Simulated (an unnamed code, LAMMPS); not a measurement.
# Rapidly quenched Si57Al14Cu29 (at. %) (111 atoms): cheaper and dearer calculations compared, part 2 of 4

Aim: see how far forces, energy and pressure of rapidly quenched Si57Al14Cu29 (at. %) (111 atoms) move when the settings change, and what each change costs. A setting counts as converged where the r.m.s. difference of forces stays under 1 % of the r.m.s. force.

unnamed code; Kohn-Sham DFT, PBE, PAW (set soft_2), plane waves.

The cell: 63 Si, 16 Al and 32 Cu. The quench rate of 10 K/ps far exceeds what a furnace or splat quench reaches. The network of bonds at the start is that of the classical potential that made the cell. Only the Γ point is sampled in the main run, in a cell whose shortest periodic width is 12 Å.

So far. Step 4 (Accuracy high): Forces differ from the reference by 0.006 meV/Å r.m.s., 0.001 % of their size, well within a tolerance of 1 %.

## Step 5: Dispersion D3(BJ)+ATM

Semilocal functionals miss long-range dispersion, so a term for it is added. Such a term doesn't depend on the density, so the levels stay.

This step: Kohn-Sham DFT, PBE+D3(BJ) with three-body term, PAW (set soft_2), plane waves (unnamed code).

File input.yaml:

```yaml
crystal:
  lattice:
    - [12.19003, 0.0, 0.0]
    - [0.0, 12.19003, 0.0]
    - [0.0, 0.0, 12.19003]
  atoms:
    [... the 111 atom lines of step 3 ...]
kpoints:
  mp_grid: { grid: [1, 1, 1] }
hamiltonian:
  xc: pbe
  dispersion: d3bjatm
scf:
  occupations: { method: gaussian, width: 0.05 }
output:
  forces: true
  stress: true
  populations: true
  dos:
    method: { smearing: { sigma: 0.1 } }
    de: 0.1
    projected: { site_lists: { Al: [Al], Cu: [Cu], Si: [Si] } }
  eigenvalues: true
```

On the command line:

```bash
$ dft run input.yaml --threads 8 --pin off --max-ram 15872MiB --backend cpu --events-out ev --progress --plain --runs-dir out
```

Numbers of over 12 decimals in the logs are rounded to 6 here.

What it wrote:

```text
[...]
Crystal: 111 atoms, lattice volume = 1811.400 Å³
Basis set: ecut = 420 eV, 35513 PW (Γ), exchange–correlation on 180×180×180 points (8 copies of the dense FFT grid, shifted against one another)
Bands: 565, of which v1, the nominal top of the filled ones, is band 454 counted from 1 (453 counted from 0)
Symmetry: 1 space group operations
[...]
k-points: 1
[...]
SCF iter   1: F=—  HF=-260660.242167 eV  |F-HF|=—  |Δ(HF+E_count)|=         —  Δρ=5.00e-3  dr2=1.08e0  ethr=1.77e-3  ⟨swp⟩=5.0  Hψ=2160  notcnv=0  defer=58
[...]
SCF iter  10: F=—  HF=-260660.093023 eV  |F-HF|=—  |Δ(HF+E_count)|=   1.81e-7  Δρ=4.79e-6  dr2=5.57e-7  ethr=2.28e-10  ⟨swp⟩=2.0  Hψ=922  notcnv=0  defer=97
SCF iter  11: F=-260660.093022 eV  HF=-260660.093023 eV  |F-HF|=6.85e-8  |Δ(HF+E_count)|=   2.07e-8  Δρ=1.89e-6  dr2=8.91e-8  ethr=1.10e-11  ⟨swp⟩=10.0  Hψ=3029  notcnv=0
WARN: dispersion: an atom stands within reach of a switch of its C6 between two reference coordination numbers of its element: through that C6 alone, e_disp changes by 0.025 eV or more while the distances to its neighbours run over a stretch of 0.05 Å that contains this geometry (sites counted from 0 in the run's list of atoms or, [...]
SCF 1 converged in 11 iterations: F = -260660.093022 eV  dr2 = 8.91e-8
[...]
SCF converged after 11 iterations
Free energy (F): -260660.093022 eV
[...]
Internal energy: -260660.030127 eV  (E = F + TS)
E sigma→0 (E₀):  -260660.061575 eV
Entropy (-TS):   -0.062895 eV (-0.567 meV/atom)
Fermi energy:    9.425746 eV
[...]
Σ components = -260660.093022   (vs F -260660.093022, Δ=0.00e0)
--- Forces (eV/Å), atoms counted from 1 ---
  atom   1  Si    -0.09525120     0.47011735     0.25042082
  atom   2  Si     0.37103572     0.29592116    -0.31895150
  atom   3  Si    -1.14866219    -0.09219354    -0.10722979
  atom   4  Si     0.00406986     0.03455719     0.73752964
[...]
atom 111  Cu    -0.72107579    -0.79366001    -0.12736415
  max |Σ_I F_I| component: 3.78e-5 eV/Å
--- Stress (GPa, compression-positive) ---
       -6.083210       0.405200       0.211931
        0.405200      -5.255218      -0.335877
        0.211931      -0.335877      -5.863580
  P = ⅓ Tr σ = -5.7340 GPa (-57.340 kbar)
--- Band table (eV) ---
[...]
--- Löwdin populations: 111 sites ---
  site symbol       q [e]
     0     Si      4.1511
     1     Si      4.4449
     2     Si      4.2955
[...]
110     Cu     18.3150
  spilling = 0.009193 (of n_electrons = 908.000000)
```

Run time: 27 s. Hardware: 8 threads of Arm Neoverse V2, shared host; peak memory 3 GiB.

The program notes that the dispersion model switches parameters near this geometry.

Forces differ from the reference by 8.1 meV/Å r.m.s., 1.3 % of their size; the pressure by -3.3 GPa. The program warns that the dispersion model switches parameters near this geometry, so part of the change in forces and pressure may be an artefact.

## Step 6: Cutoff 600 eV

The basis is enlarged, to see how much basis error the reference still holds. It goes from 420 to 600 eV.

This step: Kohn-Sham DFT, PBE, PAW (set soft_2), plane waves (unnamed code).

Changes to input.yaml since step 5:

```diff
@@ -11,3 +11,2 @@
   xc: pbe
-  dispersion: d3bjatm
 scf:
@@ -23 +22,3 @@
   eigenvalues: true
+basis:
+  ecutwfc: "600 eV"
```

What it wrote:

```text
[...]
Crystal: 111 atoms, lattice volume = 1811.400 Å³
Basis set: ecut = 600 eV, 60269 PW (Γ), exchange–correlation on 200×200×200 points (8 copies of the dense FFT grid, shifted against one another)
Bands: 565, of which v1, the nominal top of the filled ones, is band 454 counted from 1 (453 counted from 0)
Symmetry: 1 space group operations
[...]
k-points: 1
[...]
SCF iter   1: F=—  HF=-260620.572860 eV  |F-HF|=—  |Δ(HF+E_count)|=         —  Δρ=5.04e-3  dr2=1.09e0  ethr=1.77e-3  ⟨swp⟩=5.0  Hψ=2160  notcnv=0  defer=58
[...]
SCF iter  11: F=—  HF=-260620.417219 eV  |F-HF|=—  |Δ(HF+E_count)|=   2.57e-8  Δρ=2.12e-6  dr2=1.24e-7  ethr=7.17e-11  ⟨swp⟩=2.0  Hψ=922  notcnv=0  defer=97
SCF iter  12: F=-260620.417218 eV  HF=-260620.417219 eV  |F-HF|=1.03e-7  |Δ(HF+E_count)|=   1.11e-8  Δρ=2.47e-6  dr2=8.20e-8  ethr=1.10e-11  ⟨swp⟩=13.0  Hψ=2862  notcnv=0
SCF 1 converged in 12 iterations: F = -260620.417218 eV  dr2 = 8.20e-8
[...]
SCF converged after 12 iterations
Free energy (F): -260620.417218 eV
[...]
Internal energy: -260620.354331 eV  (E = F + TS)
E sigma→0 (E₀):  -260620.385775 eV
Entropy (-TS):   -0.062887 eV (-0.567 meV/atom)
Fermi energy:    9.424969 eV
[...]
Σ components = -260620.417218   (vs F -260620.417218, Δ=0.00e0)
--- Forces (eV/Å), atoms counted from 1 ---
  atom   1  Si    -0.09175814     0.47908053     0.23845305
  atom   2  Si     0.37004794     0.29554911    -0.30786737
  atom   3  Si    -1.15199043    -0.08839313    -0.09473268
  atom   4  Si     0.00370249     0.03731713     0.74953289
[...]
atom 111  Cu    -0.72156364    -0.79190885    -0.12438054
  max |Σ_I F_I| component: 3.94e-5 eV/Å
--- Stress (GPa, compression-positive) ---
       -2.744892       0.403781       0.212764
        0.403781      -1.921274      -0.343041
        0.212764      -0.343041      -2.528555
  P = ⅓ Tr σ = -2.3982 GPa (-23.982 kbar)
--- Band table (eV) ---
[...]
--- Löwdin populations: 111 sites ---
  site symbol       q [e]
     0     Si      4.1511
     1     Si      4.4449
     2     Si      4.2956
[...]
110     Cu     18.3148
  spilling = 0.009199 (of n_electrons = 908.000000)
```

It took 43 s on 8 threads; peak memory 4.5 GiB.

Forces differ from the reference by 0.29 meV/Å r.m.s., 0.046 % of their size, well within a tolerance of 1 %; the energy by -1.0 meV/atom. It took 43 s and 12 cycles; the reference's time can't be set against it, since the two runs asked for unlike analyses.

## Step 7: Cutoff 200 eV

The basis is cut, and this run measures the price in accuracy. It goes from 420 to 200 eV.

Changes to input.yaml since step 6:

```diff
@@ -18,3 +18,3 @@
   dos:
-    method: { smearing: { sigma: 0.1 } }
+    method: { smearing: { sigma: 0.15 } }
     de: 0.1
@@ -23,2 +23,2 @@
 basis:
-  ecutwfc: "600 eV"
+  ecutwfc: "200 eV"
```

What it wrote:

```text
Warning: basis.ecutwfc = 200 eV is below the records' recommended 420 eV, and the density's cutoff is lower with it unless basis.ecutrho_ratio is high enough to keep the records' density cutoff: compare with a run at a higher cutoff
[...]
Crystal: 111 atoms, lattice volume = 1811.400 Å³
Basis set: ecut = 200 eV, 11633 PW (Γ), exchange–correlation on 120×120×120 points (8 copies of the dense FFT grid, shifted against one another)
Bands: 565, of which v1, the nominal top of the filled ones, is band 454 counted from 1 (453 counted from 0)
Symmetry: 1 space group operations
[...]
k-points: 1
[...]
SCF iter   1: F=—  HF=-260207.884722 eV  |F-HF|=—  |Δ(HF+E_count)|=         —  Δρ=1.16e-1  dr2=1.10e2  ethr=1.77e-3  ⟨swp⟩=6.0  Hψ=2226  notcnv=0  defer=13
[...]
SCF iter  13: F=-260120.072987 eV  HF=-260120.072987 eV  |F-HF|=9.43e-9  |Δ(HF+E_count)|=   8.14e-8  Δρ=1.19e-6  dr2=3.07e-8  ethr=1.10e-11  ⟨swp⟩=10.0  Hψ=2451  notcnv=0
SCF 1 converged in 13 iterations: F = -260120.072987 eV  dr2 = 3.07e-8
[...]
SCF converged after 13 iterations
Free energy (F): -260120.072987 eV
[...]
Internal energy: -260120.010959 eV  (E = F + TS)
E sigma→0 (E₀):  -260120.041973 eV
Entropy (-TS):   -0.062028 eV (-0.559 meV/atom)
Fermi energy:    9.296140 eV
[...]
--- Forces (eV/Å), atoms counted from 1 ---
  atom   1  Si    -0.15574991     0.52106487     0.35748910
  atom   2  Si     0.57005920     0.36616915    -0.28642360
  atom   3  Si    -1.29411630    -0.02140874    -0.23920436
  atom   4  Si    -0.14775835     0.04521800     0.79888951
  atom   5  Si     0.27100969    -0.31460504     0.29201147
  atom   6  Si     0.16457100     0.27901547     1.47308297
  atom   7  Si    -0.21369679    -0.61451638    -0.18837678
  atom   8  Si     0.04828017     0.29159061    -0.13112059
  atom   9  Si    -0.96345109    -1.25429440     0.42326079
  atom  10  Si    -0.67631233    -0.59894122    -0.65308333
  atom  11  Si    -0.10152003     0.00800910     0.15616353
  atom  12  Si     0.17442137     0.55694137    -0.02439954
  atom  13  Si    -0.48778831    -0.06799074    -0.14228463
  atom  14  Si    -1.67136312    -2.34569710    -0.69550138
[...]
atom 110  Cu    -0.45966906    -0.31626238    -0.59647126
  atom 111  Cu    -0.56980816    -0.89429204    -0.18535012
  max |Σ_I F_I| component: 2.65e-4 eV/Å
--- Stress (GPa, compression-positive) ---
       -1.014762       0.325422       0.050098
        0.325422      -0.300988      -0.282736
        0.050098      -0.282736      -0.681694
  P = ⅓ Tr σ = -0.6658 GPa (-6.658 kbar)
--- Band table (eV) ---
[...]
--- Löwdin populations: 111 sites ---
  site symbol       q [e]
     0     Si      4.1217
     1     Si      4.3984
     2     Si      4.2688
[...]
110     Cu     18.3740
  spilling = 0.009858 (of n_electrons = 908.000000)
```

The job ended after 12 s (8 threads; peak memory 1.4 GiB; 87 s of CPU time).

The program notes that the cutoff lies under the one recommended for these potentials.

Forces differ from the reference by 122 meV/Å r.m.s., 20 % of their size, far over a tolerance of 1 %; the energy by +4507 meV/atom and the pressure by +1.7 GPa. The setting is coarser than the default on purpose.

## Step 8: Functional r2SCAN (500 eV)

The meta-GGA r2SCAN uses the kinetic energy density as well as the density and its gradient. Besides, the cutoff goes from 420 to 500 eV.

This step: Kohn-Sham DFT, r2SCAN, PAW (set soft_2), plane waves (unnamed code).

Changes to input.yaml since step 7:

```diff
@@ -10,3 +10,3 @@
 hamiltonian:
-  xc: pbe
+  xc: r2scan
 scf:
@@ -16,3 +16,3 @@
   stress: true
-  populations: true
+  populations: intrinsic
   dos:
@@ -22,3 +22 @@
   eigenvalues: true
-basis:
-  ecutwfc: "200 eV"
```

What it wrote:

```text
[...]
Crystal: 111 atoms, lattice volume = 1811.400 Å³
Basis set: ecut = 500 eV, 45961 PW (Γ), exchange–correlation on 360×360×360 points (64 copies of the dense FFT grid, shifted against one another)
Bands: 565, of which v1, the nominal top of the filled ones, is band 454 counted from 1 (453 counted from 0)
Symmetry: 1 space group operations
[...]
k-points: 1
[...]
SCF iter   1: F=—  HF=-261054.847374 eV  |F-HF|=—  |Δ(HF+E_count)|=         —  Δρ=2.59e-2  dr2=1.01e1  dr2_τ=2.53e-1  ethr=1.77e-3  ⟨swp⟩=5.0  Hψ=2162  notcnv=0  defer=62
[...]
SCF iter  16: F=—  HF=-261054.300385 eV  |F-HF|=—  |Δ(HF+E_count)|=   3.84e-9  Δρ=5.26e-6  dr2=3.72e-7  dr2_τ=1.53e-9  ethr=1.33e-10  ⟨swp⟩=2.0  Hψ=887  notcnv=0  defer=97
SCF iter  17: F=-261054.300385 eV  HF=-261054.300385 eV  |F-HF|=7.02e-8  |Δ(HF+E_count)|=   1.55e-8  Δρ=2.36e-6  dr2=8.19e-8  dr2_τ=4.15e-10  ethr=1.10e-11  ⟨swp⟩=11.0  Hψ=2776  notcnv=0
SCF 1 converged in 17 iterations: F = -261054.300385 eV  dr2 = 8.19e-8
[...]
SCF converged after 17 iterations
Free energy (F): -261054.300385 eV
[...]
Internal energy: -261054.241611 eV  (E = F + TS)
E sigma→0 (E₀):  -261054.270998 eV
Entropy (-TS):   -0.058774 eV (-0.529 meV/atom)
Fermi energy:    9.412431 eV
[...]
Σ components = -261054.300385   (vs F -261054.300385, Δ=0.00e0)
--- Forces (eV/Å), atoms counted from 1 ---
  atom   1  Si    -0.05649830     0.55340589     0.21882172
  atom   2  Si     0.35416180     0.34350113    -0.31716529
  atom   3  Si    -1.25455122    -0.08752153     0.02337496
  atom   4  Si     0.12061210     0.06013991     0.76877641
[...]
atom 111  Cu    -0.72778014    -0.74669451    -0.09952066
  max |Σ_I F_I| component: 1.79e-5 eV/Å
--- Stress (GPa, compression-positive) ---
       -4.968342       0.447332       0.256891
        0.447332      -4.043168      -0.326948
        0.256892      -0.326948      -4.736136
  P = ⅓ Tr σ = -4.5825 GPa (-45.825 kbar)
--- Band table (eV) ---
[...]
--- intrinsic populations: 111 sites ---
  site symbol       q [e]
     0     Si      4.2427
     1     Si      4.5685
     2     Si      4.4009
[...]
110     Cu     18.3514
  spilling = -0.000000 (of n_electrons = 908.000000)
```

Run time: 66 s. Hardware: 8 threads; peak memory 5.5 GiB; 8.6 min of CPU time.

Forces differ from the reference by 60 meV/Å r.m.s., 9.7 % of their size; the pressure by -2.2 GPa. It took 66 s and 17 cycles; the reference's time can't be set against it, since the two runs asked for unlike analyses.

## Step 9: Own harder PAW set (900 eV)

Another set of potentials is tried, to see how much of the result hangs on them. The valence count goes from 908 to 1036 electrons, so the frozen core changes too. Besides, the cutoff goes from 420 to 900 eV.

This step: Kohn-Sham DFT, PBE, PAW (dft set), plane waves (unnamed code).

input.yaml, the sections that differ from step 8:

```yaml
hamiltonian:
  xc: pbe
  pseudopotentials: { kind: paw, source: dft }
output:
  forces: true
  stress: true
  populations: true
  dos:
    method: { smearing: { sigma: 0.08 } }
    de: 0.1
    projected: { site_lists: { Al: [Al], Cu: [Cu], Si: [Si] } }
  eigenvalues: true
# crystal, kpoints, scf: as in step 8
```

What it wrote:

```text
[...]
Crystal: 111 atoms, lattice volume = 1811.400 Å³
Basis set: ecut = 900 eV, 111035 PW (Γ), exchange–correlation on 240×240×240 points (8 copies of the dense FFT grid, shifted against one another)
Bands: 629, of which v1, the nominal top of the filled ones, is band 518 counted from 1 (517 counted from 0)
Symmetry: 1 space group operations
[...]
k-points: 1
[...]
SCF iter   1: F=—  HF=-291064.284175 eV  |F-HF|=—  |Δ(HF+E_count)|=         —  Δρ=3.20e-1  dr2=3.09e3  ethr=3.10e-3  ⟨swp⟩=10.0  Hψ=3238  notcnv=0  defer=8
[...]
SCF iter  14: F=—  HF=-290911.017405 eV  |F-HF|=—  |Δ(HF+E_count)|=   7.64e-8  Δρ=5.58e-6  dr2=4.45e-7  ethr=7.61e-11  ⟨swp⟩=2.0  Hψ=1053  notcnv=0  defer=97
SCF iter  15: F=-290911.017404 eV  HF=-290911.017404 eV  |F-HF|=2.37e-8  |Δ(HF+E_count)|=   6.05e-8  Δρ=1.11e-6  dr2=3.73e-8  ethr=9.65e-12  ⟨swp⟩=14.0  Hψ=4003  notcnv=0
SCF 1 converged in 15 iterations: F = -290911.017404 eV  dr2 = 3.73e-8
[...]
SCF converged after 15 iterations
Free energy (F): -290911.017404 eV
[...]
Internal energy: -290910.954524 eV  (E = F + TS)
E sigma→0 (E₀):  -290910.985964 eV
Entropy (-TS):   -0.062880 eV (-0.566 meV/atom)
Fermi energy:    9.813558 eV
[...]
Σ components = -290911.017404   (vs F -290911.017404, Δ=0.00e0)
--- Forces (eV/Å), atoms counted from 1 ---
  atom   1  Si    -0.09115791     0.48015546     0.23885224
  atom   2  Si     0.37005885     0.29567391    -0.30852868
  atom   3  Si    -1.15414334    -0.08818904    -0.09526104
  atom   4  Si     0.00336575     0.03672918     0.75019219
[...]
atom 111  Cu    -0.72257280    -0.79214503    -0.12386669
  max |Σ_I F_I| component: 2.35e-5 eV/Å
--- Stress (GPa, compression-positive) ---
       -2.729464       0.403123       0.212533
        0.403123      -1.903401      -0.342857
        0.212533      -0.342857      -2.510729
  P = ⅓ Tr σ = -2.3812 GPa (-23.812 kbar)
--- Band table (eV) ---
[...]
--- Löwdin populations: 111 sites ---
  site symbol       q [e]
     0     Si      4.1580
     1     Si      4.4536
     2     Si      4.2888
[...]
110     Cu     18.3129
  spilling = 0.007717 (of n_electrons = 1036.000000)
```

Wall time 1.8 min (8 threads); peak memory 8.1 GiB.

Keys that differ from the reference: hamiltonian.pseudopotentials.kind = "paw" and hamiltonian.pseudopotentials.source = "dft".

Forces differ from the reference by 0.97 meV/Å r.m.s., 0.16 % of their size. It took 1.8 min and 15 cycles; the reference's time can't be set against it, since the two runs asked for unlike analyses.

## Step 10: K-mesh 2×2×2

Large cells are often run on few k-points; this run checks whether the reference had enough.

This step: Kohn-Sham DFT, PBE, PAW (set soft_2), plane waves (unnamed code).

input.yaml, the sections that differ from step 9:

```yaml
kpoints:
  mp_grid: { grid: [2, 2, 2] }
hamiltonian:
  xc: pbe
output:
  forces: true
  stress: true
  populations: true
  dos:
    method: { smearing: { sigma: 0.15 } }
    de: 0.1
    projected: { site_lists: { Al: [Al], Cu: [Cu], Si: [Si] } }
  eigenvalues: true
# crystal, scf: as in step 9
```

What it wrote:

```text
[...]
Crystal: 111 atoms, lattice volume = 1811.400 Å³
Basis set: ecut = 420 eV, 35513 PW (Γ), exchange–correlation on 180×180×180 points (8 copies of the dense FFT grid, shifted against one another)
Bands: 565, of which v1, the nominal top of the filled ones, is band 454 counted from 1 (453 counted from 0)
Symmetry: 1 space group operations
[...]
k-points: 8
[...]
SCF iter   1: F=—  HF=-260620.040173 eV  |F-HF|=—  |Δ(HF+E_count)|=         —  Δρ=3.39e-3  dr2=5.35e-1  ethr=1.77e-3  ⟨swp⟩=5.6  Hψ=17996  notcnv=0  defer=299
[...]
SCF iter  10: F=—  HF=-260620.010340 eV  |F-HF|=—  |Δ(HF+E_count)|=   1.37e-7  Δρ=2.98e-6  dr2=2.24e-7  ethr=1.14e-10  ⟨swp⟩=2.0  Hψ=7388  notcnv=0  defer=471
SCF iter  11: F=-260620.010340 eV  HF=-260620.010340 eV  |F-HF|=3.22e-8  |Δ(HF+E_count)|=   1.45e-8  Δρ=1.33e-6  dr2=3.93e-8  ethr=1.10e-11  ⟨swp⟩=10.4  Hψ=20511  notcnv=0
SCF 1 converged in 11 iterations: F = -260620.010340 eV  dr2 = 3.93e-8
[...]
SCF converged after 11 iterations
Free energy (F): -260620.010340 eV
[...]
Internal energy: -260619.952967 eV  (E = F + TS)
E sigma→0 (E₀):  -260619.981654 eV
Entropy (-TS):   -0.057373 eV (-0.517 meV/atom)
Fermi energy:    9.527444 eV
[...]
Σ components = -260620.010340   (vs F -260620.010340, Δ=0.00e0)
--- Forces (eV/Å), atoms counted from 1 ---
  atom   1  Si    -0.02698269     0.31301414     0.39714791
  atom   2  Si     0.60016797     0.20758451    -0.25397782
  atom   3  Si    -1.46298159     0.01061126    -0.04335731
  atom   4  Si    -0.23286342     0.06353329     0.55750239
[...]
atom 111  Cu    -0.71761423    -0.77957452    -0.01517716
  max |Σ_I F_I| component: 1.91e-5 eV/Å
--- Stress (GPa, compression-positive) ---
       -2.743145       0.474204       0.402941
        0.474204      -2.208209       0.014302
        0.402941       0.014302      -1.854151
  P = ⅓ Tr σ = -2.2685 GPa (-22.685 kbar)
--- Band table (eV; the first three rows and the last of 8) ---
[...]
--- Löwdin populations: 111 sites ---
  site symbol       q [e]
     0     Si      4.1497
     1     Si      4.4388
     2     Si      4.2878
[...]
110     Cu     18.3155
  spilling = 0.009132 (of n_electrons = 908.000000)
```

Wall time 4.8 min (8 threads); peak memory 12 GiB; 37 min of CPU time.

The program notes that it cut back its work space to fit the memory limit.

Forces differ from the reference by 127 meV/Å r.m.s., 20 % of their size, far over a tolerance of 1 %; the energy by +2.6 meV/atom and the pressure by +0.13 GPa. It took 4.8 min and 11 cycles; the reference's time can't be set against it, since the two runs asked for unlike analyses. This is the tighter run, so the reference isn't converged in this setting (nor is this run shown to be).

(Part 2 of 4 ends here.)

[Logs are printed without paths, hosts, clocks, repeated set-up lines and the standing remarks that a program may print on its own settings, such as how far it seeks lower states.]

[Hosts, paths, dates, database ids (printed as entryN), source tags and the programs' standing remarks are cut or masked in the printed files.]
